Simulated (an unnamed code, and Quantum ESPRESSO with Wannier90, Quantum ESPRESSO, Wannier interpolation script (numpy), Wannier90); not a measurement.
# 1 ML Ni on Rh(111), fcc site, 1 substrate layers in the unnamed code and in Quantum ESPRESSO with Wannier90

The same cell of 1 ML Ni on Rh(111), fcc site, 1 substrate layers goes through two programs. Which numbers are robust?

Method: PBEsol, plane waves, spinors with spin–orbit coupling; Wannier interpolation on the unnamed code's states, and Quantum ESPRESSO with Wannier90.

**1. Set-up**

The cell holds 2 atoms: 1 Rh and 1 Ni. Its edges and angles: a = 2.684 Å, b = 2.684 Å, c = 16.065 Å, α = 90.0°, β = 90.0°, γ = 120.0°. pseudomorphic film on a typed substrate lattice, hard-sphere layer spacings, unrelaxed, 14 A of vacuum. Vacuum lies along c.

 

**2. SCF on spinors, the unnamed code**

Anomalous and spin Hall currents need spin–orbit coupling here, so the states are spinors from the start. The run fixes the density and the energy scale for the windows of the Wannier step. With the coupling on, the direction of the moments lowers the symmetry and decides which components may be finite. A path through the zone is solved too, as a test for the model.

Starting order: parallel moments, majority spin along (0.00, 0.00, 1.00).

Input file input.yaml:

```yaml
crystal:
  lattice:
    - [2.683965, 0.0, 0.0]
    - [-1.341983, 2.324382, 0.0]
    - [0.0, 0.0, 16.065287]
  atoms:
    - { symbol: Rh, position: [0.0, 0.0, 0.435722] }
    - { symbol: Ni, position: [0.666667, 0.333333, 0.564278], spin: 1.0, spin_axis: [0.0, 0.0, 1.0] }
kpoints:
  mp_grid: { grid: [9, 9, 1] }
  band_path:
    path:
      - [0.0, 0.0, 0.0]
      - [0.4999999665, -7.95e-08, 0.0]
      - [0.333333311, 0.3333332762, 0.0]
      - [0.0, 0.0, 0.0]
    npoints: 15
scf:
  occupations: { method: fermi_dirac, width: 0.05 }
  n_extra_bands: 19
  max_iter: 120
hamiltonian:
  xc: pbesol
  pseudopotentials: { kind: nc_fr }
magnetization:
  noncollinear: true
  spin_orbit: true
basis:
  ecutwfc: 1070.0
output:
  write_bands: true
  eigenvalues: true
checkpoint:
  write: ck
```

Run with:

```sh
$ dft run input.yaml --threads 2 --pin off --max-ram 6144MiB --backend cpu --events-out ev --progress --plain --runs-dir out
```

Numbers of over 12 decimals in the logs are rounded to 6 here.

Output:

```text
[...]
k-point 0: bands = [... 31 lower, 0.1495, 0.1993, 0.4766, 0.9139, 0.9742, 1.0343, 1.1937, 1.8597, ... 15 higher]
  k-point 1: bands = [... 31 lower, 0.2135, 0.2702, 0.4170, 0.8189, 0.9036, 0.9760, 1.0895, 1.3892, ... 15 higher]
  k-point 2: bands = [... 31 lower, 0.2091, 0.2690, 0.5477, 0.7403, 0.9579, 1.0352, 1.6472, 1.8715, ... 15 higher]
  k-point 18: bands = [... 31 lower, 0.3575, 0.8732, 1.0922, 1.3158, 1.6795, 6.6022, 6.8349, 6.9204, ... 15 higher]
[key lines of the parts left out:]
SCF converged after 27 iterations
Magnetization: |M| = 1.7280 μB,  M = (+0.0000, -0.0000, +1.7280) μB
Free energy (F): -7748.687601 eV
Fermi energy:    1.280507 eV
```

It took 4.7 min on 2 threads of Arm Neoverse N1, shared host; peak memory 1.3 GiB.

This step gave:

| Quantity | Value |
| --- | --- |
| Fermi energy | 1.281 eV |
| magnetization | 1.728 μB |

The run ends ferromagnetic, in the typed pattern.

The cutoff lies under the one recommended for these potentials, to save time; total energies need not be converged at it.

**3. Wannier functions**

The dense sums are done on a tight-binding model made from this coarse mesh. The frozen window covers the Fermi energy, where the model has to be best; the outer window reaches high to give the trial orbitals states to project on.

Trial orbitals: Rh 5s, Rh 5p, Rh 4d, Ni 4s, Ni 4p and Ni 3d (36 spinor functions). The windows are counted from the Fermi energy of the run before: outer to 38.0 eV above it, frozen to 3.0 eV.

input.yaml, the sections that differ from step 2:

```yaml
kpoints:
  mp_grid: { grid: [9, 9, 1] }
checkpoint:
  read: ck
  post_process_only: true
output:
  wannier:
    kmesh: [6, 6, 1]
    projections:
      - { species: Rh, l: s, shell: 5 }
      - { species: Rh, l: p, shell: 5 }
      - { species: Rh, l: d, shell: 4 }
      - { species: Ni, l: s, shell: 4 }
      - { species: Ni, l: p, shell: 4 }
      - { species: Ni, l: d, shell: 3 }
    seedname: w
    disentanglement: { window: [-5.48, 39.28], frozen_window: [-5.48, 4.28] }
# crystal, scf, hamiltonian, magnetization, basis: as in step 2
```

Output:

```text
[...]
Rh: the file doesn't list 5p, so it is added from the neutral free atom
Ni: the file doesn't list 4p, so it is added from the neutral free atom
[...]
Crystal: 2 atoms, lattice volume = 100.224 Å³
Basis set: ecut = 1070 eV, 7915 PW (Γ)
Bands: 54, of which v1, the nominal top of the filled ones, is band 35 counted from 1 (34 counted from 0)
Symmetry: 3 space group operations + 3 with time reversal
[...]
--- Band table (eV; the first three rows and the last of 19) ---
  k-point 0: bands = [... 31 lower, 0.1495, 0.1993, 0.4766, 0.9139, 0.9742, 1.0343, 1.1937, 1.8597, ... 15 higher]
  k-point 1: bands = [... 31 lower, 0.2135, 0.2702, 0.4170, 0.8189, 0.9036, 0.9760, 1.0895, 1.3892, ... 15 higher]
  k-point 2: bands = [... 31 lower, 0.2091, 0.2690, 0.5477, 0.7403, 0.9579, 1.0352, 1.6472, 1.8715, ... 15 higher]
  k-point 18: bands = [... 31 lower, 0.3575, 0.8732, 1.0922, 1.3158, 1.6795, 6.6022, 6.8349, 6.9204, ... 15 higher]
[key lines of the parts left out:]
Magnetization: |M| = 1.7280 μB,  M = (+0.0000, -0.0000, +1.7280) μB
Free energy (F): -7748.687601 eV
Fermi energy:    1.280507 eV
```

The job ended after 18 min (2 threads; peak memory 2.7 GiB).

The run wrote the overlaps, projections and energies for the next step.

**4. Berry-phase sums**

The Berry curvature peaks sharply where spin–orbit coupling splits states near the Fermi energy, so the sum is repeated on finer meshes, and a temperature smooths the occupation step.

A script picks the subspace from the projections, lowers the spread by a short descent, and takes spin and orbital operators from the orthonormalised projections. Pairs of states closer than 0.02 eV are damped in the spin and orbital sums (the key broadening serves the optics alone). Meshes are rounded to multiples of the Wannier mesh, and the results are averaged over the point group, which imposes its zeros and equalities. The tops of the windows are set anew from the energies on the Wannier mesh. The key l_leaves_out drops the listed p shells from the orbital operator. The cell holds 16.1 Å along the normal, vacuum included. Logs give S/cm of that cell; tables and results give the sheet's conductance, and components with a current or field along the normal have no meaning. The axis is that of the majority spin, which the programs print as a positive magnetization.

Input file berry.in:

```
seed = w
model = projections
fermi_energy = 1.28051
temperature = 200
threads = 2
electrons = 19
moments = 0.000 -0.000 0.733  0.000 0.000 0.915
meshes = 54 54 1  114 114 1  168 168 1
reduce_mesh = true
outer_window = -5.48 39.15
frozen_window = -5.48 4.28
subspace_iterations = 15
spread_steps = 150
start = atomic
l_leaves_out = 2 5  # p shells of the metals
broadening = 0.1
plane = -0.5 -0.5 -0.0  1 0 0  0 1 0
plane_points = 61
node_window = 0.2
node_mesh = 14
tight_binding_limit = true
bands_file = bands.tsv
path = 0 0 0  0.49999997 -7.95e-08 0  0.33333331 0.33333328 0  0 0 0
check_window = 1.5
```

Run with:

```sh
$ python berry.py berry.in
```

Output:

```text
Wannier interpolation of Berry-phase quantities

 bands 158, functions 36, k-points 36 (6 6 1), neighbours 8
 states in the outer window: 116 to 141; frozen: 20 to 26
 subspace: Omega_I = 27.3986 A^2 after 15 iterations; least singular value of the projections 4.62e-06; spread descent 150 steps; share on the trial orbitals 0.9613
 total spread 37.6736 A^2
   n      centre (A)                     spread (A^2)
   1    0.0042    0.1820    7.5861     1.2855
   2    0.0293    0.1913    7.5525     1.1750
   3   -0.0136    0.1828    5.8731     1.3655
   4    0.0051    0.1717    5.8909     1.2420
   5    0.0513    0.0207    6.6053     2.0828
   6   -0.0391    0.0247    6.6016     2.3304
[...]
sums are averaged over 6 operations of the point group (3 with time reversal)
 Fermi level of the model for 19 electrons at 200 K: 1.3002 eV (+20 meV from the typed one)

 bands on the path within 1.5 eV of the Fermi level: miss against the run's own, r.m.s. 33.0 meV, largest 323 meV (973 levels)
 model ready after 27 s

 anomalous Hall conductivity at the Fermi level (S/cm)
   mesh            T = 0: yz          zx          xy    |  T: yz          zx          xy       seconds   points summed
   54   54    1          0.0         0.0       148.6  |         0.0         0.0       108.4       7.1      2916
  114  114    1          0.0         0.0       276.4  |         0.0         0.0       183.5       6.1      2520
  168  168    1          0.0         0.0       183.5  |         0.0         0.0       207.4      12.7      5220
 mesh 54 54 1: spin Hall z:xy x:yz y:zx      38.8       6.3      58.0; orbital    1003.9    -326.9     272.6; Nernst   0.000   0.000  -0.567
 mesh 114 114 1: spin Hall z:xy x:yz y:zx      75.4       5.7      80.8; orbital     976.8    -325.2     279.3; Nernst   0.000   0.000  -0.310
 mesh 168 168 1: spin Hall z:xy x:yz y:zx      55.2       6.4      73.7; orbital     973.6    -325.3     272.9; Nernst   0.000   0.000  -0.375
 without the off-diagonal position elements, mesh 114 114 1, at T:         0.0         0.0       182.5
 largest part removed by the averaging on the shifted mesh 54 54 1 (noise of model and mesh): ahc 2, shc 51, ohc 97

 at the Fermi level, T = 200 K: states below 19.000, density of states 4.099 /eV a cell
 anomalous Nernst conductivity yz zx xy (A/(m K)):     0.000     0.000    -0.375
 plasma energies xx yy zz (eV):    3.631    3.631    0.000
 spin moment of the model (muB):    0.000    0.000    1.701
 orbital moment about the atoms (muB):   0.0000   0.0000   0.1498
 spin Hall conductivity ((hbar/e) S/cm); rows current, columns field
   x       -56.1        0.0        0.0
             0.0       56.1        6.4
             0.0      -73.7        0.0
   y         0.0       56.1       -6.4
            56.1        0.0        0.0
            73.7        0.0        0.0
   z         0.0       55.2        0.0
           -55.2        0.0        0.0
             0.0        0.0        0.0
 orbital (atom-centred) Hall conductivity ((hbar/e) S/cm); rows current, columns field
   x      -112.7        0.0        0.0
             0.0      112.7     -325.3
             0.0     -272.9        0.0
   y         0.0      112.7      325.3
           112.7        0.0        0.0
           272.9        0.0        0.0
   z         0.0      973.6        0.0
          -973.6        0.0        0.0
             0.0        0.0        0.0
 Berry curvature dipole D_ab:   0.0000   0.0094   0.0000  -0.0094   0.0000   0.0000   0.0000   0.0000   0.0000

[...]
curvature map on 61 x 61 points: largest |Omega| x y z (A^2)       81.0       80.8      385.0

 touching points of neighbouring bands within 0.2 eV: 0 found (1 s; the search isn't exhaustive)
    k (fractional)              lower band  E-EF (eV)  Chern number

 done after 63 s
```

Run time: 64 s. Hardware: 2 threads; peak memory 0.57 GiB; 96 s of CPU time.

The model follows the run's bands within 1.5 eV of the Fermi energy to 33 meV r.m.s. and 323 meV at worst, inside the 50 and 400 meV that were set as limits.

On the meshes from coarse to fine the Hall conductance at 200 K reads 0.450, 0.761 and 0.860 e²/h. The last step changes it by about 12 %, so the sum is not converged.

On the meshes from coarse to fine the spin Hall component z:xy at 200 K reads 0.161, 0.313 and 0.229 (hbar/e) e²/h. The last step changes it by about 37 %, so the sum is not converged.

T = 200 K, mesh [168, 168, 1]. Table of anomalous Hall conductivity, xy by shift of the Fermi energy, zero at the neutral filling:

| shift of the Fermi energy (eV) | anomalous Hall conductivity, xy (e²/h) |
| --- | --- |
| -1.50 | -0.45 |
| -1.40 | -0.068 |
| -1.35 | 0.676 |
| -1.25 | -3.47 |
| -1.20 | -1.97 |
| -1.10 | -0.496 |
| -1.00 | 0.296 |
| -0.95 | -1.06 |
| -0.85 | -0.773 |
| -0.75 | -1.41 |
| -0.70 | -1.37 |
| -0.60 | -0.51 |
| -0.55 | -0.635 |
| -0.45 | -2.20 |
| -0.35 | -0.098 |
| -0.30 | -0.838 |
| -0.20 | -1.15 |
| -0.10 | -0.529 |
| -0.05 | 0.105 |
| 0.00 | 0.86 |
| 0.05 | 0.617 |
| 0.10 | 0.962 |
| 0.20 | 0.035 |
| 0.30 | 1.98 |
| 0.35 | 2.47 |
| 0.45 | 3.58 |
| 0.55 | 2.46 |
| 0.60 | 1.47 |
| 0.70 | -0.104 |
| 0.75 | -0.512 |
| 0.85 | -0.316 |
| 0.95 | -0.042 |
| 1.00 | 0.093 |
| 1.10 | 0.354 |
| 1.20 | 0.732 |
| 1.25 | 1.02 |
| 1.35 | 1.75 |
| 1.40 | 2.06 |
| 1.50 | 1.22 |

T = 200 K, mesh [168, 168, 1]. The spin Hall conductivity, z:xy by shift of the Fermi energy, zero at the neutral filling:

| shift of the Fermi energy (eV) | spin Hall conductivity, z:xy ((hbar/e) e²/h) |
| --- | --- |
| -1.50 | 0.378 |
| -1.40 | -0.129 |
| -1.30 | 0.779 |
| -1.20 | 1.04 |
| -1.10 | -0.365 |
| -1.00 | -0.742 |
| -0.90 | -0.616 |
| -0.80 | -0.249 |
| -0.65 | 0.083 |
| -0.55 | 0.442 |
| -0.45 | 1.60 |
| -0.35 | 0.78 |
| -0.25 | 0.423 |
| -0.15 | 0.244 |
| -0.05 | 0.19 |
| 0.00 | 0.229 |
| 0.05 | 0.151 |
| 0.15 | 0.073 |
| 0.25 | 0.141 |
| 0.35 | 0.026 |
| 0.45 | 0.469 |
| 0.55 | 1.32 |
| 0.65 | 1.03 |
| 0.80 | 0.837 |
| 0.90 | 0.598 |
| 1.00 | 0.464 |
| 1.10 | 0.434 |
| 1.20 | 0.496 |
| 1.30 | 0.688 |
| 1.40 | 0.79 |
| 1.50 | 0.559 |

**5. Self-consistent run, Quantum ESPRESSO**

The second program starts from the same cell and the same pattern of moments (typed as fractions of the valence charge, somewhat larger).

Starting order: parallel moments, majority spin along (0.00, 0.00, 1.00).

Input file scf.in:

```
&control
  calculation = 'scf', prefix = 'w', outdir = './tmp', pseudo_dir = './pseudo'
/
&system
  ibrav = 0, nat = 2, ntyp = 2
  ecutwfc = 83
  occupations = 'smearing', smearing = 'fd', degauss = 0.003675
  nbnd = 55
  noncolin = .true., lspinorb = .true.
  starting_magnetization(2) = 0.083, angle1(2) = 0.0000, angle2(2) = 0.0000
/
&electrons
  conv_thr = 1e-09, mixing_beta = 0.4, mixing_mode = 'plain', electron_maxstep = 100
/
CELL_PARAMETERS angstrom
 2.68396500 0.00000000 0.00000000
 -1.34198300 2.32438200 0.00000000
 0.00000000 0.00000000 16.06528700
ATOMIC_SPECIES
 Rh 1.0 Rh.upf
 Ni 1.0 Ni.upf
ATOMIC_POSITIONS crystal
 Rh 0.00000000 0.00000000 0.43572200
 Ni 0.66666700 0.33333300 0.56427800
K_POINTS automatic
 9 9 1 0 0 0
```

Run with:

```sh
$ OMP_NUM_THREADS=1 mpirun -n 2 pw.x -nk 2 -in scf.in > scf.out
```

Output:

```text
[excerpt: banner, timings and solver notes left out]
Program PWSCF v.7.5 starts
     bravais-lattice index     =            0
     lattice parameter (alat)  =       5.0720  a.u.
     unit-cell volume          =     676.3468 (a.u.)^3
     number of atoms/cell      =            2
     number of atomic types    =            2
     number of electrons       =        35.00
     number of Kohn-Sham states=           55
[...]
Called by *egterg:
     Called by h_psi:
     General routines
     Parallel routines
=------------------------------------------------------------------------------=
   JOB DONE.
=------------------------------------------------------------------------------=
=------------------------------------------------------------------------------=
   JOB DONE.
=------------------------------------------------------------------------------=
[key lines of the parts left out:]
total magnetization       =     0.00     0.00     1.73 Bohr mag/cell
!    total energy              =    -569.52442581 Ry
the Fermi energy is     1.2814 ev
convergence has been achieved in  21 iterations
```

Numbers from this step:

```
Fermi energy           : 1.281 eV
magnetization          : 0, 0, 1.73 μB
absolute magnetization : 1.87 μB
```

The run ends ferromagnetic, in the typed pattern.

**6. Non-self-consistent run**

This interface needs every point of a uniform mesh, without symmetry, and many empty states for the outer window.

Input file nscf.in:

```
&control
  calculation = 'nscf', prefix = 'w', outdir = './tmp', pseudo_dir = './pseudo', verbosity = 'low'
/
&system
  ibrav = 0, nat = 2, ntyp = 2
  ecutwfc = 83
  occupations = 'smearing', smearing = 'fd', degauss = 0.003675
  nbnd = 176
  noncolin = .true., lspinorb = .true.
  starting_magnetization(2) = 0.083, angle1(2) = 0.0000, angle2(2) = 0.0000
  nosym = .true., noinv = .true.
/
&electrons
  conv_thr = 1e-09, mixing_beta = 0.4, mixing_mode = 'plain', electron_maxstep = 100, diago_full_acc = .true.
/
CELL_PARAMETERS angstrom
 2.68396500 0.00000000 0.00000000
 -1.34198300 2.32438200 0.00000000
 0.00000000 0.00000000 16.06528700
ATOMIC_SPECIES
 Rh 1.0 Rh.upf
 Ni 1.0 Ni.upf
ATOMIC_POSITIONS crystal
 Rh 0.00000000 0.00000000 0.43572200
 Ni 0.66666700 0.33333300 0.56427800
K_POINTS crystal
36
 0.0000000000 0.0000000000 0.0000000000 0.02777778
 0.0000000000 0.1666666667 0.0000000000 0.02777778
 0.0000000000 0.3333333333 0.0000000000 0.02777778
 ... (the rest of the uniform mesh)
```

Run with:

```sh
$ OMP_NUM_THREADS=1 mpirun -n 2 pw.x -nk 2 -in nscf.in > nscf.out
```

Output:

```text
[excerpt: banner, timings and solver notes left out]
[banner, memory and clock lines left out]
     bravais-lattice index     =            0
     lattice parameter (alat)  =       5.0720  a.u.
     unit-cell volume          =     676.3468 (a.u.)^3
     number of atoms/cell      =            2
     number of atomic types    =            2
     number of electrons       =        35.00
     number of Kohn-Sham states=          176
     kinetic-energy cutoff     =      83.0000  Ry
     charge density cutoff     =     332.0000  Ry
[...]
38.1677  38.1897  38.6793  38.7229  38.8700  38.9081  39.3087  39.3349
    39.7167  39.8014  40.1367  40.1656  40.4485  40.5025  40.8660  40.8978
    41.2231  41.3088  41.7459  41.8393  41.9218  41.9777  42.8844  42.9665
    43.0559  43.1549  43.8906  43.9507  44.4014  44.4789  44.7568  44.8752
    45.4447  45.5071  45.8124  45.8271  46.2689  46.3252  46.6270  46.6681
     the Fermi energy is     1.2589 ev
     (compare with:     1.2814 eV, computed in scf)
     XML data file, pseudopotentials, collected wavefunctions
```

**7. Overlaps, projections and spin matrices**

Overlaps between neighbouring points give spreads and the position operator; the spin matrices serve the spin current.

Input file pw2wan.in:

```
&inputpp
  outdir = './tmp', prefix = 'w', seedname = 'w'
  write_mmn = .true., write_amn = .true., write_spn = .true., spn_formatted = .true.
/
```

Run with:

```sh
$ OMP_NUM_THREADS=1 mpirun -n 2 pw2wannier90.x -in pw2wan.in > pw2wannier90.out
```

Output:

```text
[excerpt: banner, timings and solver notes left out]
[banner, memory and clock lines left out]
     Reading nscf_save data
     ./tmp/w.save/
     IMPORTANT: XC functional enforced from input :
     Exchange-correlation= PBESOL
                           (   1   4  10   8   0   0   0)
     Any further DFT definition will be discarded
     Please, verify this is what you really want
     Reading collected, re-writing distributed wavefunctions
      Spin CASE ( non-collinear )
  Wannier mode is: standalone
  -----------------
  *** Reading nnkp
  -----------------
[...]
0.000000    0.000000    2.608069  1  1  1    1.000000
[... cut ...]
  *** Compute  A projections
  Number of local k points =       36
  AMN calculated
  ---------------
  *** Compute  M
  ---------------
  Number of local k points =       36
  MMN calculated
  ------------------
  *** Compute  Spin
  ------------------
  Number of local k points =       36
  SPIN calculated
  *** Orbital terms are not computed
  *** SHC terms are not computed
  ----------------
  *** Write bands
  ----------------
  *** Plot info is not printed
  *** Parity info is not printed
  ------------
  *** Stop pp
  ------------
     Internal routines:
     Internal routines:
```

[end of part 1 of 2]

[Logs and program files are shortened in this print: banners, set-up blocks, solver, clock and traceback lines can be left out without a mark of their own.]

[Logs are printed without paths, hosts, clocks, repeated set-up lines and the standing remarks that a program may print on its own settings, such as how far it seeks lower states.]

[Hosts, paths, dates, database ids (printed as entryN), source tags and the programs' standing remarks are cut or masked in the printed files.]

[Where a cell is said to come from a database of computed structures, the database is the Materials Project.]

[Lattice constants of own cells that a recipe calls measured were typed without a cited source.]
